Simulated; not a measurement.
# Band gap of MoSeO (2H monolayer (Janus)) from density functionals to GW

Aim: the gap of MoSeO (2H monolayer (Janus)) at several levels of theory on one structure, with the time that each takes.

Calculated with an electronic-structure code; density functionals, hybrids and G0W0, plane waves, PAW.

## (1) The structure

The cell holds 3 atoms: 1 Mo, 1 O and 1 Se. Its edges and angles: a = 3.009 Å, b = 3.009 Å, c = 28.900 Å, α = 90.0°, β = 90.0°, γ = 120.0°. Vacuum lies along c.

Coordinates:

```cif
data_structure
_symmetry_space_group_name_H-M 'P 1'
_symmetry_Int_Tables_number 1
_cell_length_a 3.0092
_cell_length_b 3.0092
_cell_length_c 28.9000
_cell_angle_alpha 90.000
_cell_angle_beta 90.000
_cell_angle_gamma 120.000
_cell_volume 226.64
loop_
_atom_site_label
_atom_site_type_symbol
_atom_site_fract_x
_atom_site_fract_y
_atom_site_fract_z
_atom_site_occupancy
Mo1 Mo 0.33333 0.66667 0.51151 1
O2 O 0.66667 0.33333 0.54925 1
Se3 Se 0.66667 0.33333 0.45075 1
```

The structure was relaxed with LDA. The runs that relaxed it are not among those shown. The Coulomb interaction is cut off across the vacuum.

## (2) LDA on the 9×9×1 mesh

Levels along a band path, at the cheap level, show where the edges lie and whether the meshes to come will hold them.

This step: DFT, LDA, plane waves, PAW; PAW set soft_1.

The input, input.yaml:

```yaml
crystal:
  lattice:
    - [3.0092173086, 0.0, 0.0]
    - [-1.5046086543, 2.6060586348, 0.0]
    - [0.0, 0.0, 28.9]
  atoms:
    - { symbol: Mo, position: [0.3333333333, 0.6666666667, 0.5115069025] }
    - { symbol: O, position: [0.6666666667, 0.3333333333, 0.5492521945] }
    - { symbol: Se, position: [0.6666666667, 0.3333333333, 0.4507478055] }
  periodic: [true, true, false]
kpoints:
  mp_grid: { grid: [9, 9, 1] }
  band_path:
    path:
      - [0, 0, 0]
      - [0.5, 0, 0]
      - [0.3333333333333, 0.3333333333333, 0]
      - [0, 0, 0]
    npoints: 10
hamiltonian:
  xc: lda
  pseudopotentials: { kind: paw, paw: { folder: soft_1 }, xc_functional: pbe }
scf:
  occupations: { method: fermi_dirac, width: 0.02 }
  n_extra_bands: 5
output:
  eigenvalues: true
  forces: true
  stress: true
  write_density: true
  write_potential: true
  elf: true
  volumetric_format: npy
```

Run with:

```console
> dft run input.yaml --threads 4 --pin off --max-ram 17510MiB --backend cpu --events-out ev --progress --plain --runs-dir out
```

Numbers of over 12 decimals in the logs are rounded to 6 here.

What it wrote:

```text
scf.n_extra_bands = 5 over 18 filled bands (N_el = 36.0): the run solves 23 bands
Engine: dft, aarch64-unknown-linux-gnu
Pseudopotentials: kind: paw
Pseudopotential: Mo, paw, valence charge 14, recommended cutoff 420 eV (normal), soft_1/Mo.paw
Pseudopotential: O, paw, valence charge 6, recommended cutoff 420 eV (normal), soft_1/O.paw
Pseudopotential: Se, paw, valence charge 16, recommended cutoff 420 eV (normal), soft_1/Se.paw
Functional definition: SPW92
  exchange = slater_x
  correlation = pw_c
Crystal: 3 atoms, lattice volume = 226.639 Å³
Basis set: ecut = 420 eV, 4309 PW (Γ)
Bands: 23, of which v1, the nominal top of the filled ones, is band 18 counted from 1 (17 counted from 0)
Symmetry: 6 space group operations
Space group: P3m1 (ITA 156), of the structure as read, at distance tolerance 6.1e-5 Å
k-points: 12 of 81 (time reversal used)
Non-local potential: Mo, projectors of the file, l = 0: 3, l = 1: 2, l = 2: 2, l = 3: 1
Non-local potential: O, projectors of the file, l = 0: 2, l = 1: 2, l = 2: 1
Non-local potential: Se, projectors of the file, l = 0: 2, l = 1: 2, l = 2: 3, l = 3: 1
PAW form: soft (Blöchl's): semilocal exchange-correlation on the pseudo side does not see the compensation charge
PAW frozen core: Mo, regenerated for the run's functional, and the local potential with it (the file was generated under x = pbe(κ = 0.804, μ = 0.219515), c = pbe(β = 0.066725))
PAW frozen core: O, regenerated for the run's functional, and the local potential with it (the file was generated under x = pbe(κ = 0.804, μ = 0.219515), c = pbe(β = 0.066725))
PAW frozen core: Se, regenerated for the run's functional, and the local potential with it (the file was generated under x = pbe(κ = 0.804, μ = 0.219515), c = pbe(β = 0.066725))
PAW one-centre angular grid: Mo, 590 points (default); XC on 64 Gauss nodes
PAW one-centre angular grid: O, 110 points (default); XC on 64 Gauss nodes
PAW one-centre angular grid: Se, 590 points (default); XC on 64 Gauss nodes
Initial density: superposition of atomic densities (neutral atoms: chi_scale 0, normalization atom)
Initial wavefunctions: pseudopotential atomic-orbital guess
Functional: x = slater, c = lda
SCF iter   1: F=—  HF=-10785.306806 eV  |F-HF|=—  |Δ(HF+E_count)|=         —  Δρ=6.52e-2  dr2=1.19e1  ethr=3.10e-3  ⟨swp⟩=15.2  Hψ=2398  notcnv=0
preconditioner: auto → Resta (q_TF=auto, 2.008 Å⁻¹)  ε∞=1.8  [insulator: Δε(μ)=2.014 eV  Ē_g=11.584 eV  σ=0.020 eV  W_gap=1.00  n_scr=18 (ndim 8)  ℏωp=10.5 eV  f_vac=0.775  D(μ)=0.00/eV (n_scr^D=0)  ε∞_Penn≈1.8  vacuum switching on, ρ_ref=9.7e-3 e/Å³]
SCF iter   2: F=—  HF=-10784.379996 eV  |F-HF|=—  |Δ(HF+E_count)|=   9.27e-1  Δρ=7.67e-2  dr2=1.86e1  ethr=3.10e-3  ⟨swp⟩=5.3  Hψ=970  notcnv=0  defer=12
preconditioner: auto → LDOS  [insulator: Δε(μ)=0.385 eV  Ē_g=9.496 eV  σ=0.020 eV  W_gap=0.59  n_scr=18 (ndim 8)  ℏωp=10.5 eV  f_vac=0.780  D(μ)=3.69/eV (n_scr^D=14)  ε∞_Penn≈2.2  β→1.0]
SCF iter   3: F=—  HF=-10782.458329 eV  |F-HF|=—  |Δ(HF+E_count)|=    1.92e0  Δρ=1.09e-2  dr2=4.81e-1  ethr=3.10e-3  ⟨swp⟩=4.8  Hψ=841  notcnv=0  defer=3
SCF iter   4: F=—  HF=-10782.523680 eV  |F-HF|=—  |Δ(HF+E_count)|=   6.54e-2  Δρ=9.67e-3  dr2=1.70e0  ethr=1.34e-3  ⟨swp⟩=4.3  Hψ=618  notcnv=0  defer=12  recentre
SCF iter   5: F=—  HF=-10782.386567 eV  |F-HF|=—  |Δ(HF+E_count)|=   1.37e-1  Δρ=4.20e-3  dr2=9.69e-2  ethr=1.34e-3  ⟨swp⟩=4.0  Hψ=509  notcnv=0  defer=11
SCF iter   6: F=—  HF=-10782.376058 eV  |F-HF|=—  |Δ(HF+E_count)|=   1.05e-2  Δρ=1.33e-3  dr2=4.55e-3  ethr=2.69e-4  ⟨swp⟩=3.1  Hψ=503  notcnv=0  defer=10
SCF iter   7: F=—  HF=-10782.376017 eV  |F-HF|=—  |Δ(HF+E_count)|=   4.13e-5  Δρ=3.08e-4  dr2=9.90e-5  ethr=1.26e-5  ⟨swp⟩=3.2  Hψ=615  notcnv=0  defer=10
SCF iter   8: F=—  HF=-10782.376129 eV  |F-HF|=—  |Δ(HF+E_count)|=   1.12e-4  Δρ=1.29e-4  dr2=6.01e-5  ethr=2.75e-7  ⟨swp⟩=4.1  Hψ=647  notcnv=0  defer=10
SCF iter   9: F=—  HF=-10782.376129 eV  |F-HF|=—  |Δ(HF+E_count)|=   4.87e-8  Δρ=3.26e-5  dr2=3.02e-6  ethr=1.67e-7  ⟨swp⟩=3.0  Hψ=437  notcnv=0  defer=10
SCF iter  10: F=—  HF=-10782.376131 eV  |F-HF|=—  |Δ(HF+E_count)|=   1.46e-6  Δρ=1.15e-5  dr2=5.33e-7  ethr=8.40e-9  ⟨swp⟩=2.5  Hψ=461  notcnv=0  defer=10
SCF iter  11: F=-10782.376131 eV  HF=-10782.376131 eV  |F-HF|=1.80e-9  |Δ(HF+E_count)|=   1.96e-8  Δρ=1.47e-6  dr2=3.04e-9  ethr=2.78e-10  ⟨swp⟩=27.2  Hψ=3268  notcnv=0
SCF 1 converged in 11 iterations: F = -10782.376131 eV  dr2 = 3.04e-9
[...]
NSCF: frozen V_eff on 31 k-points
WARN: The output density's exchange-correlation potential varies sharply where the density is thin. Do not read a vacuum level from v_tot or v_xc, or from such a field of the output density. On a cell that repeats whose density bears no net charge and no dipole along the vacuum's axis use v_es (v_loc + v_h of the components); under efield.dipole_correction with no amplitude use v_es + v_field, which holds any externa [...]
SCF converged after 11 iterations
Free energy (F): -10782.376131 eV
Harris-Foulkes:  -10782.376131 eV  (|F-HF|=1.80e-9)
Internal energy: -10782.376131 eV  (E = F + TS)
E sigma→0 (E₀):  -10782.376131 eV
Fermi energy:    -5.070592 eV
--- Per-component energies (eV) ---
  E_band       = -1146.411724
  E_kinetic    = 703.131988
  E_local      = -90987.771633  (includes V_loc(G=0)·N_el)
  E_nonlocal   = -143.768400
  E_hartree    = 45041.720801
  E_xc         = -331.304646
  E_vxc        = -401.618910  (∫ρ·V_xc dr)
  E_paw        = -5296.105756  (= ΣΔE_a)
  E_vpaw       = -399.831448  (= ΣTr[D̂ρ^β])
  E_aug_tail   = 0.000449  (compensation charges beyond the density's cutoff)
  E_ewald      = 40228.933969
  E_core_change = 2.787097  (= ΣΔE_core)
  E_smearing   = -0.000000  (= −TS)
  E_closure    = 0.000000  (closes the sum)
  Σ components = -10782.376131   (vs F -10782.376131, Δ=0.00e0)
--- Forces (eV/Å), atoms counted from 1 ---
  atom   1  Mo    -0.00000000     0.00000000     0.00493958
  atom   2  O     -0.00000000     0.00000000    -0.00543695
  atom   3  Se    -0.00000000     0.00000000     0.00029546
  max |Σ_I F_I| component: 2.02e-4 eV/Å
--- 2D stress c σ (N/m, compression-positive) ---
        0.012216       0.000000       0.000000
        0.000000       0.012216       0.000000
        0.000000       0.000000       0.000000
  P = ½ c Tr σ = 0.0122 N/m
--- Band table (eV; the first three rows and the last of 12) ---
  k-point 0: bands = [... 14 lower, -9.4568, -7.2319, -7.2319, -5.5031, -3.3500, -3.3500, -2.3776, -2.3776, ... 1 higher]
  k-point 1: bands = [... 14 lower, -9.3199, -7.6850, -7.3914, -5.7140, -3.5009, -3.2540, -3.0739, -2.4089, ... 1 higher]
  k-point 2: bands = [... 14 lower, -9.5019, -8.5375, -7.5744, -6.4190, -4.1761, -3.4183, -2.9099, -2.0931, ... 1 higher]
  k-point 11: bands = [... 14 lower, -10.4622, -9.7116, -8.5991, -6.7445, -4.6242, -3.1801, -2.2434, -1.7553, ... 1 higher]
```

The job ended after 5.1 s (4 threads of Arm Neoverse V1, shared host; peak memory 0.5 GiB; 19 s of CPU time).

Reading the cycles: dr2 is the Hartree energy of the density residual (eV), the measure of convergence; HF is the Harris–Foulkes estimate of the energy, which meets the free energy F at convergence.

Numbers from this step:

| Item | Value |
| --- | --- |
| filled bands | 18 |
| gap | 0.8790 eV |
| valence top at | Γ |
| conduction bottom at | K |
| least direct gap | 2.116 eV |
| cell height | 28.9 Å |
| thickness between outer atoms | 2.847 Å |
| ionisation potential (top face) | 6.658 eV |
| electron affinity (top face) | 5.779 eV |

The gap is indirect, with the least direct gap 1.24 eV higher.

## (3) LDA+SOC on the 9×9×1 mesh

Spin-orbit coupling can split or shift the edges; a non-collinear run measures by how much.

This step: DFT, LDA with spin-orbit coupling, plane waves, PAW; PAW set soft_1.

input.yaml, the sections that differ from step 2:

```yaml
hamiltonian:
  xc: lda
  pseudopotentials: { kind: paw_fr, paw: { folder: soft_1 }, xc_functional: pbe }
scf:
  occupations: { method: fermi_dirac, width: 0.02 }
  n_extra_bands: 10
magnetization:
  noncollinear: true
  spin_orbit: true
output:
  eigenvalues: true
  forces: true
  stress: true
# crystal, kpoints: as in step 2
```

What it wrote:

```text
[...]
non-collinear run that drives no moment, with spin-orbit: no starting moment large enough to seed its density (crystal.atoms[].spin), no starting occupations that ask for one, no magnetisation constraint and no magnetic field, so the semilocal B_xc is pinned to zero
Crystal: 3 atoms, lattice volume = 226.639 Å³
Basis set: ecut = 420 eV, 4309 PW (Γ)
Bands: 46, of which v1, the nominal top of the filled ones, is band 36 counted from 1 (35 counted from 0)
Symmetry: 6 space group operations + 6 with time reversal
[...]
k-points: 12 of 81 (time reversal used)
Projection manifold: j_resolved (fully-relativistic pseudo-atomic orbitals)
[...]
--- Forces (eV/Å), atoms counted from 1 ---
  atom   1  Mo    -0.00000000     0.00000000     0.00849181
  atom   2  O     -0.00000000     0.00000000    -0.00418930
  atom   3  Se    -0.00000000     0.00000000    -0.00447289
  max |Σ_I F_I| component: 1.70e-4 eV/Å
--- 2D stress c σ (N/m, compression-positive) ---
        0.020105       0.000000       0.000000
        0.000000       0.020105       0.000000
        0.000000       0.000000       0.000000
  P = ½ c Tr σ = 0.0201 N/m
--- Band table (eV; the first three rows and the last of 12) ---
  k-point 0: bands = [... 32 lower, -7.1897, -7.1897, -5.5001, -5.5001, -3.3555, -3.3555, -3.3421, -3.3421, ... 6 higher]
  k-point 1: bands = [... 32 lower, -7.3992, -7.3692, -5.7127, -5.7099, -3.5481, -3.4782, -3.2727, -3.2278, ... 6 higher]
  k-point 2: bands = [... 32 lower, -7.5874, -7.5511, -6.4294, -6.4029, -4.2070, -4.1448, -3.4303, -3.4095, ... 6 higher]
  k-point 11: bands = [... 32 lower, -8.6102, -8.5895, -6.8178, -6.6647, -4.6360, -4.6114, -3.1975, -3.1584, ... 6 higher]
  ° read free of the cell's end (the report's vacuum.weakly_bound_levels)
[key lines of the parts left out:]
SCF converged after 10 iterations
Magnetization: |M| = 0.0000 μB,  M = (+0.0000, +0.0000, +0.0000) μB
Free energy (F): -10783.657542 eV
Fermi energy:    -5.070638 eV
```

Elapsed: 31 s, on 4 threads; peak memory 1.1 GiB.

Numbers from this step:

```yaml
filled_bands: 36
gap: 0.8641 eV
valence_top_at: Γ
conduction_bottom_at: K
least_direct_gap: 2.029 eV
cell_height: 28.9 Å
thickness_between_outer_atoms: 2.847 Å
ionisation_potential_top_face: 6.657 eV
electron_affinity_top_face: 5.792 eV
```

The gap stands −0.01 eV against LDA.

## (4) r2SCAN on the 9×9×1 mesh

r2SCAN sits between gradient functionals and hybrids in what it does to gaps, at little more than semilocal cost.

This step: DFT, r2SCAN, plane waves, PAW; PAW set soft_1.

input.yaml, the sections that differ from step 3:

```yaml
kpoints:
  mp_grid: { grid: [9, 9, 1] }
  band_path:
    path:
      - [0.0, 0.0, 0.0]
      - [0.5, 0.0, 0.0]
      - [0.3333333333, 0.3333333333, 0.0]
      - [0.1111111111, 0.1111111111, 0.0]
    npoints: 1
hamiltonian:
  xc: r2scan
  pseudopotentials: { kind: paw, paw: { folder: soft_1 } }
scf:
  occupations: { method: fixed }
  n_extra_bands: 5
# crystal, output: as in step 3
# magnetization: removed
```

What it wrote:

```text
[...]
Crystal: 3 atoms, lattice volume = 226.639 Å³
Basis set: ecut = 500 eV, 5841 PW (Γ), exchange–correlation on 96×96×864 points (64 copies of the dense FFT grid, shifted against one another)
Bands: 23, of which v1, the nominal top of the filled ones, is band 18 counted from 1 (17 counted from 0)
Symmetry: 6 space group operations
[...]
k-point 1: bands = [... 14 lower, -9.3844, -7.6708, -7.3592, -5.6283, -3.1810, -2.9525, -2.7263 (-2.7263°), -2.1054, ... 1 higher]
  k-point 2: bands = [... 14 lower, -9.5625, -8.5900, -7.5585, -6.3334, -3.8674, -3.1708, -2.5613, -1.7424, ... 1 higher]
  k-point 11: bands = [... 14 lower, -10.5802, -9.7460, -8.7068, -6.6552, -4.4146, -2.8657, -1.9554, -1.3648, ... 1 higher]
  ° read free of the cell's end (the report's vacuum.weakly_bound_levels)
[key lines of the parts left out:]
SCF converged after 11 iterations
Free energy (F): -11015.236211 eV
Fermi energy:    -5.410904 eV
P = ½ c Tr σ = 4.6616 N/m
```

Wall time 7.9 s (4 threads); peak memory 0.92 GiB.

Numbers from this step:

```
gap                             : 0.9963 eV
valence top at                  : Γ
conduction bottom at            : K
least direct gap                : 2.241 eV
ionisation potential (top face) : 6.575 eV
electron affinity (top face)    : 5.579 eV
```

The gap stands +0.12 eV against LDA.

## (5) HSE06 on the 6×6×1 mesh

The screened hybrid is the usual rung above semilocal functionals: a quarter of exact exchange, cut off beyond a few ångström.

This step: DFT, HSE06, plane waves, PAW; PAW set soft_1.

input.yaml, as its differences from that of step 4:

```diff
@@ -11,3 +11,3 @@
 kpoints:
-  mp_grid: { grid: [9, 9, 1] }
+  mp_grid: { grid: [6, 6, 1] }
   band_path:
@@ -20,3 +20,3 @@
 hamiltonian:
-  xc: r2scan
+  xc: hse06
   pseudopotentials: { kind: paw, paw: { folder: soft_1 } }
@@ -25,5 +25,4 @@
   n_extra_bands: 5
+  convergence: { dr2_threshold: 1.0e-10 }
 output:
   eigenvalues: true
-  forces: true
-  stress: true
```

What it wrote:

```text
[...]
davidson cushion auto → on  (no smearing: the cushion is to keep the highest requested band from converging to the state above it; pin scf.eigensolver.cushion to override)
Crystal: 3 atoms, lattice volume = 226.639 Å³
Basis set: ecut = 420 eV, 4309 PW (Γ)
Bands: 23, of which v1, the nominal top of the filled ones, is band 18 counted from 1 (17 counted from 0)
Symmetry: 6 space group operations
[...]
k-points: 7 of 36 (time reversal used)
[...]
k-point 0: bands = [... 14 lower, -10.1470, -7.5984, -7.5984, -5.7340, -2.7190, -2.7190, -1.7809, -1.7809, ... 1 higher]
  k-point 1: bands = [... 14 lower, -9.9788, -8.6476, -7.9028, -6.3331, -3.3823, -2.7727, -2.4246, -1.5856, ... 1 higher]
  k-point 2: bands = [... 14 lower, -11.2890, -9.2797, -7.9087, -7.2974, -3.8135, -3.1195, -1.8656, -0.9003, ... 1 higher]
  k-point 6: bands = [... 14 lower, -11.4055, -10.4855, -9.2971, -7.0034, -4.2774, -2.6263, -1.5858, -0.9062, ... 1 higher]
  the weakly bound empty levels are not read free of the cell's end (exact_exchange)
[key lines of the parts left out:]
Free energy (F): -10996.459450 eV
Fermi energy:    -5.733980 eV
```

It took 55 s on 4 threads; peak memory 2.8 GiB.

Numbers from this step:

```yaml
gap: 1.457 eV
valence_top_at: Γ
conduction_bottom_at: K
least_direct_gap: 2.726 eV
ionisation_potential_top_face: 7.009 eV
electron_affinity_top_face: 5.552 eV
```

The gap stands +0.58 eV against LDA.

## (6) PBE0 on the 6×6×1 mesh

PBE0 differs from HSE06 by long-range exchange, so the pair shows what that tail is worth.

This step: DFT, PBE0, plane waves, PAW; PAW set soft_1.

input.yaml, as its differences from that of step 5:

```diff
@@ -20,3 +20,3 @@
 hamiltonian:
-  xc: hse06
+  xc: pbe0
   pseudopotentials: { kind: paw, paw: { folder: soft_1 } }
@@ -25,4 +25,7 @@
   n_extra_bands: 5
-  convergence: { dr2_threshold: 1.0e-10 }
 output:
   eigenvalues: true
+  write_density: true
+  write_potential: true
+  elf: true
+  volumetric_format: npy
```

What it wrote:

```text
[...]
Crystal: 3 atoms, lattice volume = 226.639 Å³
Basis set: ecut = 420 eV, 4309 PW (Γ)
Bands: 23, of which v1, the nominal top of the filled ones, is band 18 counted from 1 (17 counted from 0)
Symmetry: 6 space group operations
[...]
k-points: 7 of 36 (time reversal used)
[...]
k-point 0: bands = [... 14 lower, -10.5570, -7.9699, -7.9699, -6.0879, -2.3594, -2.3594, -1.5102, -1.4118, ... 1 higher]
  k-point 1: bands = [... 14 lower, -10.3843, -9.0288, -8.2779, -6.6999, -3.0336, -2.4149, -2.0589, -1.2087, ... 1 higher]
  k-point 2: bands = [... 14 lower, -11.6982, -9.6733, -8.2838, -7.6834, -3.4544, -2.7663, -1.4916, -0.5166, ... 1 higher]
  k-point 6: bands = [... 14 lower, -11.8132, -10.8841, -9.6878, -7.3686, -3.9430, -2.2629, -1.2030, -0.5209, ... 1 higher]
  the weakly bound empty levels are not read free of the cell's end (exact_exchange)
[key lines of the parts left out:]
Free energy (F): -10996.070543 eV
Fermi energy:    -6.087929 eV
```

Run time: 52 s. Hardware: 4 threads; peak memory 2.7 GiB; 3.2 min of CPU time.

Numbers from this step:

* gap: 2.145 eV
* valence top at: Γ
* conduction bottom at: K
* least direct gap: 3.426 eV
* ionisation potential (top face): 7.375 eV
* electron affinity (top face): 5.230 eV

The gap stands +1.27 eV against LDA.

(Part 1 of 2 ends here.)

[Paths, hosts, dates, memory and timing lines, banners, echoed tables and standing remarks are left out of the program output.]

[Logs are printed without paths, hosts, clocks, repeated set-up lines and the standing remarks that a program may print on its own settings, such as how far it seeks lower states.]

[Runs of the session that timed out or met a known fault of the program may be left out.]

[Cells called generated may have been cut or substituted from an entry of the Crystallography Open Database or the Materials Project.]

[Hosts, paths, dates, database ids (printed as entryN), source tags and the programs' standing remarks are cut or masked in the printed files.]
